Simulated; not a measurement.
# A ladder of settings on random rutile alloy of IrO2 and SiO2 (96 atoms)

One fixed geometry of random rutile alloy of IrO2 and SiO2 (96 atoms) is solved on a ladder of settings. A setting counts as converged where the r.m.s. difference of forces stays under 1 % of the r.m.s. force.

Main program and level: unnamed code; Kohn-Sham DFT, PBE, PAW (set soft_2), plane waves.

This is a report of a sequence of runs, with most program output left out.

**1. Set-up**

The cell holds 96 atoms: 20 Si, 64 O and 12 Ir. Its edges and angles: a = 8.597 Å, b = 8.597 Å, c = 11.394 Å, α = 90.0°, β = 90.0°, γ = 90.0°. It derives from IrO2 (rutile) and SiO2, repeated 2×2×4. Rutile IrO2, 2 x 2 x 4 conventional cells, 20 of 32 Ir sites given to Si at random (x = 0.625), lattice by Vegard's rule (cell 4.299, 4.299, 2.848, 90, 90, 90); every coordinate displaced by a Gaussian of 0.07 Å.

Before any run, some limits are plain. The host structure and its lattice constant were typed by rule, without a check against the phase diagram. The main run has no spin polarisation, so moments on Ir can't form in it, and no Hubbard term. No spin–orbit coupling is included, so levels derived from the heavy atoms are approximate.

**2. Plane-wave single point**

This run is the reference for what follows, at a cutoff of 420 eV.

Input file input.yaml:

```yaml
crystal:
  lattice:
    - [8.5972, 0.0, 0.0]
    - [0.0, 8.5972, 0.0]
    - [0.0, 0.0, 11.3936]
  atoms:
    - { symbol: Si, position: [0.01719, 0.01725, 0.00296] }
    - { symbol: Si, position: [0.24926, 0.24691, 0.12539] }
    - { symbol: O, position: [0.14603, 0.14441, 0.98833] }
    - { symbol: O, position: [0.33607, 0.35739, 0.00614] }
    - { symbol: O, position: [0.10532, 0.40743, 0.1324] }
    - { symbol: O, position: [0.40604, 0.09796, 0.12981] }
    - { symbol: Ir, position: [0.00011, 0.00461, 0.25328] }
    - { symbol: Ir, position: [0.25423, 0.24253, 0.36568] }
    - { symbol: O, position: [0.15073, 0.15141, 0.25651] }
    - { symbol: O, position: [0.33448, 0.3353, 0.24574] }
    - { symbol: O, position: [0.08282, 0.39352, 0.36992] }
    - { symbol: O, position: [0.40767, 0.08785, 0.38141] }
    - { symbol: Ir, position: [0.98752, 0.9949, 0.50409] }
    - { symbol: Ir, position: [0.25513, 0.23625, 0.6303] }
    - { symbol: O, position: [0.14019, 0.13953, 0.5115] }
    - { symbol: O, position: [0.34552, 0.36356, 0.51181] }
    - { symbol: O, position: [0.08651, 0.41414, 0.62249] }
    - { symbol: O, position: [0.40044, 0.09557, 0.6185] }
    - { symbol: Si, position: [0.01131, 0.00894, 0.75088] }
    - { symbol: Si, position: [0.25787, 0.23022, 0.87309] }
    - { symbol: O, position: [0.15096, 0.15141, 0.74899] }
    - { symbol: O, position: [0.3373, 0.34666, 0.75523] }
    - { symbol: O, position: [0.10348, 0.38788, 0.86619] }
    - { symbol: O, position: [0.40675, 0.08402, 0.88198] }
    - { symbol: Si, position: [0.99542, 0.49066, 0.00097] }
    - { symbol: Si, position: [0.26301, 0.73461, 0.11716] }
    - { symbol: O, position: [0.15821, 0.66155, 0.00362] }
    - { symbol: O, position: [0.35145, 0.84604, 0.00416] }
    - { symbol: O, position: [0.08505, 0.91317, 0.11845] }
    - { symbol: O, position: [0.41054, 0.60271, 0.12136] }
    - { symbol: Si, position: [0.01098, 0.50009, 0.25272] }
    - { symbol: Si, position: [0.24992, 0.74933, 0.38664] }
    - { symbol: O, position: [0.14186, 0.6486, 0.24762] }
    - { symbol: O, position: [0.35193, 0.84696, 0.25211] }
    - { symbol: O, position: [0.09957, 0.89672, 0.36868] }
    - { symbol: O, position: [0.39445, 0.58495, 0.37744] }
    - { symbol: Si, position: [0.98904, 0.49226, 0.49806] }
    - { symbol: Ir, position: [0.25582, 0.75287, 0.62335] }
    - { symbol: O, position: [0.15289, 0.6361, 0.50446] }
    - { symbol: O, position: [0.35015, 0.85813, 0.48655] }
    - { symbol: O, position: [0.1071, 0.90706, 0.62829] }
    - { symbol: O, position: [0.41943, 0.59436, 0.62971] }
    - { symbol: Ir, position: [0.0088, 0.50807, 0.74878] }
    - { symbol: Si, position: [0.24834, 0.75506, 0.86734] }
    - { symbol: O, position: [0.14822, 0.65873, 0.74269] }
    - { symbol: O, position: [0.33529, 0.84733, 0.75465] }
    - { symbol: O, position: [0.09865, 0.89111, 0.85967] }
    - { symbol: O, position: [0.4103, 0.59757, 0.88713] }
    - { symbol: Si, position: [0.49781, 0.99853, 0.99926] }
    - { symbol: Ir, position: [0.75191, 0.25732, 0.1308] }
    - { symbol: O, position: [0.65414, 0.14257, 0.00168] }
    - { symbol: O, position: [0.84439, 0.3504, 0.99016] }
    - { symbol: O, position: [0.5888, 0.40509, 0.12075] }
    - { symbol: O, position: [0.9042, 0.09196, 0.12548] }
    - { symbol: Si, position: [0.5066, 0.99522, 0.24559] }
    - { symbol: Ir, position: [0.75209, 0.25821, 0.37348] }
    - { symbol: O, position: [0.66671, 0.14287, 0.24732] }
    - { symbol: O, position: [0.84888, 0.33155, 0.24776] }
    - { symbol: O, position: [0.58894, 0.39926, 0.37736] }
    - { symbol: O, position: [0.90046, 0.09089, 0.38356] }
    - { symbol: Ir, position: [0.49743, 0.02012, 0.49436] }
    - { symbol: Ir, position: [0.75059, 0.25326, 0.63492] }
    - { symbol: O, position: [0.64207, 0.14979, 0.49529] }
    - { symbol: O, position: [0.85266, 0.36003, 0.49864] }
    - { symbol: O, position: [0.61201, 0.41186, 0.63062] }
    - { symbol: O, position: [0.88924, 0.09398, 0.62175] }
    - { symbol: Si, position: [0.5079, 0.98666, 0.75128] }
    - { symbol: Si, position: [0.73997, 0.25411, 0.86813] }
    - { symbol: O, position: [0.65672, 0.14588, 0.74393] }
    - { symbol: O, position: [0.84885, 0.34762, 0.74864] }
    - { symbol: O, position: [0.60991, 0.40311, 0.87717] }
    - { symbol: O, position: [0.90695, 0.08853, 0.86829] }
    - { symbol: Ir, position: [0.4942, 0.50618, 0.00597] }
    - { symbol: Si, position: [0.7578, 0.75814, 0.12761] }
    - { symbol: O, position: [0.66243, 0.66244, 0.99994] }
    - { symbol: O, position: [0.85495, 0.85153, 0.9966] }
    - { symbol: O, position: [0.59014, 0.90586, 0.12356] }
    - { symbol: O, position: [0.90075, 0.5907, 0.12685] }
    [... 12 atom lines left out ...]
    - { symbol: Si, position: [0.48873, 0.50268, 0.74693] }
    - { symbol: Si, position: [0.74805, 0.75303, 0.87719] }
    - { symbol: O, position: [0.64937, 0.64495, 0.76037] }
    - { symbol: O, position: [0.84331, 0.84626, 0.74705] }
    - { symbol: O, position: [0.61069, 0.91303, 0.88595] }
    - { symbol: O, position: [0.91502, 0.59934, 0.8818] }
kpoints:
  mp_grid: { grid: [2, 2, 1] }
hamiltonian:
  xc: pbe
scf:
  occupations: { method: fermi_dirac, width: 0.025 }
output:
  forces: true
  stress: true
  populations: intrinsic
  dos:
    method: { smearing: { sigma: 0.08 } }
    de: 0.1
    projected: { site_lists: { Ir: [Ir], O: [O], Si: [Si] } }
  eigenvalues: true
  write_density: true
  write_potential: true
  volumetric_format: npy
  elf: true
```

The run is started by

```
dft run input.yaml --threads 8 --pin off --max-ram 15872MiB --backend cpu --events-out ev --progress --plain --runs-dir out
```

Wall time 45 s (8 threads of Arm Neoverse V2, shared host); peak memory 6.2 GiB; 5.5 min of CPU time.

The run gave:

- free energy: -192235.2372 eV
- free energy per atom: -2002.4504 eV/atom
- SCF cycles: 15
- pressure: 33.43 GPa
- r.m.s. force component: 3.627 eV/Å
- longest force: 17.75 eV/Å
- Fermi energy: 13.73 eV
- levels partly filled by over 2 per cent: 12

The r.m.s. force component of 3.6 eV/Å and the pressure of 33 GPa set the scale for the differences below.

**3. Functional PBEsol**

PBEsol restores the gradient expansion of exchange for slowly varying densities and usually gives shorter bonds in solids than PBE.

This step: Kohn-Sham DFT, PBEsol, PAW (set soft_2), plane waves.

input.yaml, the sections that differ from step 2:

```yaml
hamiltonian:
  xc: pbesol
output:
  forces: true
  stress: true
  populations: intrinsic
  dos:
    method: { smearing: { sigma: 0.1 } }
    de: 0.1
    projected: { site_lists: { Ir: [Ir], O: [O], Si: [Si] } }
  eigenvalues: true
# crystal, kpoints, scf: as in step 2
```

Wall time 40 s (8 threads); peak memory 6.1 GiB; 5.1 min of CPU time.

Forces differ from the reference by 114 meV/Å r.m.s., 3.1 % of their size; the pressure by -8.5 GPa.

**4. Accuracy high**

The program's preset is set to high. The cutoff stays at 420 eV, so this doesn't test the plane-wave basis.

This step: Kohn-Sham DFT, PBE, PAW (set soft_2), plane waves.

input.yaml, the sections that differ from step 3:

```yaml
hamiltonian:
  xc: pbe
output:
  forces: true
  stress: true
  populations: true
  dos:
    method: { smearing: { sigma: 0.15 } }
    de: 0.1
    projected: { site_lists: { Ir: [Ir], O: [O], Si: [Si] } }
  eigenvalues: true
accuracy: high
# crystal, kpoints, scf: as in step 3
```

Wall time 46 s (8 threads); peak memory 6.2 GiB.

Forces differ from the reference by 0.028 meV/Å r.m.s., 8.0e-4 % of their size, well within a tolerance of 1 %.

**5. Γ point alone**

Dropping to Γ tests how far the cell itself samples the zone.

input.yaml, the sections that differ from step 4:

```yaml
kpoints:
  mp_grid: { grid: [1, 1, 1] }
output:
  forces: true
  stress: true
  populations: true
  dos:
    method: { smearing: { sigma: 0.1 } }
    de: 0.1
    projected: { site_lists: { Ir: [Ir], O: [O], Si: [Si] } }
  eigenvalues: true
# crystal, hamiltonian, scf: as in step 4
# accuracy: removed
```

Run time: 9.3 s. Hardware: 8 threads; peak memory 1.4 GiB.

Forces differ from the reference by 82 meV/Å r.m.s., 2.3 % of their size, over a tolerance of 1 %; the energy by +4.3 meV/atom and the pressure by -0.043 GPa. The setting is coarser than the default on purpose.

**6. Dispersion D3(BJ)+ATM**

Semilocal functionals miss long-range dispersion, so a term for it is added. Such a term doesn't depend on the density, so the levels stay.

This step: Kohn-Sham DFT, PBE+D3(BJ) with three-body term, PAW (set soft_2), plane waves.

input.yaml, the sections that differ from step 5:

```yaml
kpoints:
  mp_grid: { grid: [2, 2, 1] }
hamiltonian:
  xc: pbe
  dispersion: d3bjatm
output:
  forces: true
  stress: true
  populations: true
  dos:
    method: { smearing: { sigma: 0.08 } }
    de: 0.1
    projected: { site_lists: { Ir: [Ir], O: [O], Si: [Si] } }
  eigenvalues: true
# crystal, scf: as in step 5
```

The job ended after 41 s (8 threads; peak memory 6.2 GiB; 5.3 min of CPU time).

Forces differ from the reference by 2.6 meV/Å r.m.s., 0.071 % of their size; the pressure by -3.8 GPa.

**7. Own harder PAW set (930 eV)**

The potentials are swapped, which tests an error that a higher cutoff doesn't remove. The valence count goes from 668 to 836 electrons, so the frozen core changes too. Besides, the cutoff goes from 420 to 930 eV.

This step: Kohn-Sham DFT, PBE, PAW (dft set), plane waves.

input.yaml, as its differences from that of step 6:

```diff
@@ -11,3 +11,3 @@
   xc: pbe
-  dispersion: d3bjatm
+  pseudopotentials: { kind: paw, source: dft }
 scf:
@@ -19,3 +19,3 @@
   dos:
-    method: { smearing: { sigma: 0.08 } }
+    method: { smearing: { sigma: 0.15 } }
     de: 0.1
```

Run time: 3.5 min. Hardware: 8 threads; peak memory 12 GiB; 27 min of CPU time.

The program notes that it cut back its work space to fit the memory limit.

Keys that differ from the reference: hamiltonian.pseudopotentials.kind = "paw" and hamiltonian.pseudopotentials.source = "dft".

Forces differ from the reference by 7.3 meV/Å r.m.s., 0.20 % of their size; the pressure by +0.026 GPa. It took 3.5 min and 20 cycles; the reference's time can't be set against it, since the two runs asked for unlike analyses.

**8. Support functions medium**

The cell is solved in localised support functions. The level medium gives here a grid of 48×48×72 points and a radius of 3.30 Å. Besides, the program derives a nominal cutoff of 464 eV for this run, against the reference's 420.

This step: Kohn-Sham DFT, PBE, PAW (set soft_2), localised support functions (medium).

input.yaml, the sections that differ from step 7:

```yaml
hamiltonian:
  xc: pbe
scf:
  occupations: { method: fermi_dirac, width: 0.025 }
  eigensolver: { kind: { support_functions: { accuracy: medium } } }
  max_iter: 150
output:
  forces: true
  stress: true
  eigenvalues: true
# crystal, kpoints: as in step 7
```

Wall time 1.7 min (8 threads); peak memory 2.6 GiB; 13 min of CPU time.

The program notes that the band table was not solved further than the SCF left it and it switched symmetry off.

Keys that differ from the reference: support_functions.accuracy = "medium" and scf.max_iter = 150.

Forces differ from the reference by 2.8 meV/Å r.m.s., 0.077 % of their size, well within a tolerance of 1 %; the energy by -5.9 meV/atom and the pressure by -0.033 GPa. It took 1.7 min and 16 cycles; the reference's time can't be set against it, since the two runs asked for unlike analyses.

**9. Cutoff 600 eV**

A higher cutoff tests whether the basis of the reference is converged. It goes from 420 to 600 eV.

This step: Kohn-Sham DFT, PBE, PAW (set soft_2), plane waves.

input.yaml, the sections that differ from step 8:

```yaml
scf:
  occupations: { method: fermi_dirac, width: 0.025 }
output:
  forces: true
  stress: true
  populations: true
  dos:
    method: { smearing: { sigma: 0.15 } }
    de: 0.1
    projected: { site_lists: { Ir: [Ir], O: [O], Si: [Si] } }
  eigenvalues: true
basis:
  ecutwfc: "600 eV"
# crystal, kpoints, hamiltonian: as in step 8
```

Run time: 66 s. Hardware: 8 threads; peak memory 9.9 GiB.

Forces differ from the reference by 2.1 meV/Å r.m.s., 0.058 % of their size, well within a tolerance of 1 %; the energy by -4.6 meV/atom and the pressure by -0.024 GPa. It took 66 s and 15 cycles; the reference's time can't be set against it, since the two runs asked for unlike analyses.

**10. K-mesh 3×3×2**

A denser mesh tests the sampling of the Brillouin zone.

input.yaml, the sections that differ from step 9:

```yaml
kpoints:
  mp_grid: { grid: [3, 3, 2] }
output:
  forces: true
  stress: true
  populations: true
  dos:
    method: { smearing: { sigma: 0.1 } }
    de: 0.1
    projected: { site_lists: { Ir: [Ir], O: [O], Si: [Si] } }
  eigenvalues: true
# crystal, hamiltonian, scf: as in step 9
# basis: removed
```

The job ended after 3.1 min (8 threads; peak memory 9.8 GiB).

Forces differ from the reference by 20 meV/Å r.m.s., 0.56 % of their size, within a tolerance of 1 %; the energy by +0.23 meV/atom. It took 3.1 min and 15 cycles; the reference's time can't be set against it, since the two runs asked for unlike analyses.

**11. Other settings**

LDA has no gradient correction and tends to overbind. Changed here: hamiltonian.xc = "lda", scf.mixing.algorithm = "msr1" and scf.mixing.beta = 0.2.

This step: Kohn-Sham DFT, LDA, PAW (set soft_2), plane waves.

input.yaml, as its differences from that of step 10:

```diff
@@ -8,7 +8,8 @@
 kpoints:
-  mp_grid: { grid: [3, 3, 2] }
+  mp_grid: { grid: [2, 2, 1] }
 hamiltonian:
-  xc: pbe
+  xc: lda
 scf:
   occupations: { method: fermi_dirac, width: 0.025 }
+  mixing: { algorithm: msr1, beta: 0.2 }
 output:
@@ -18,3 +19,3 @@
   dos:
-    method: { smearing: { sigma: 0.1 } }
+    method: { smearing: { sigma: 0.08 } }
     de: 0.1
```

Wall time 46 s (8 threads); peak memory 6 GiB; 6 min of CPU time.

Forces differ from the reference by 184 meV/Å r.m.s., 5.1 % of their size; the pressure by -16 GPa.

**12. What each setting buys**

Each row is set against the plane-wave reference (Kohn-Sham DFT, PBE, PAW (set soft_2), plane waves; r.m.s. force component 3.63 eV/Å). Energies are set beside the reference only for runs with its functional, potentials and electron count. The program adds a Pulay correction for the finite basis to its stress, so pressure follows the cutoff otherwise than in a code without one. Times are for 8 threads of Arm Neoverse V2, shared host. The reference's time includes the DOS, ELF and grids, which some other runs skip.

```
                                                                            run  Δ force, r.m.s. (meV/Å)  share of r.m.s. force (%)  Δ energy (meV/atom)  Δ pressure (GPa)  cycles     time  host memory (GiB)
                                                                      reference                        -                          -                    -                 -      15     45 s                6.2
                                                              functional PBEsol                      114                       3.13                    -             -8.45      15     40 s                6.1
                                                                  accuracy high                    0.028                     8.0e-4                    0                 0      19     46 s                6.2
                                                                  Γ point alone                     81.6                       2.25                 4.30           -0.0435      17    9.3 s                1.4
                                                          dispersion D3(BJ)+ATM                     2.58                     0.0711                    -             -3.83      15     41 s                6.2
                                                    own harder PAW set (930 eV)                     7.27                      0.200                    -            0.0256      20  3.5 min                 12
                                                       support functions medium                     2.79                     0.0769                -5.92           -0.0333      16  1.7 min                2.6
                                                                  cutoff 600 eV                     2.10                      0.058                -4.58           -0.0238      15     66 s                9.9
                                                                   k-mesh 3×3×2                     20.2                      0.557                0.231            0.0169      15  3.1 min                9.8
hamiltonian.xc = "lda", scf.mixing.algorithm = "msr1" and scf.mixing.beta = 0.2                      184                       5.08                    -             -15.9      25     46 s                6.0
```

(Part 1 of 2 ends here.)

[Logs are printed without paths, hosts, clocks, repeated set-up lines and the standing remarks that a program may print on its own settings, such as how far it seeks lower states.]

[Hosts, paths, dates, database ids (printed as entryN), source tags and the programs' standing remarks are cut or masked in the printed files.]
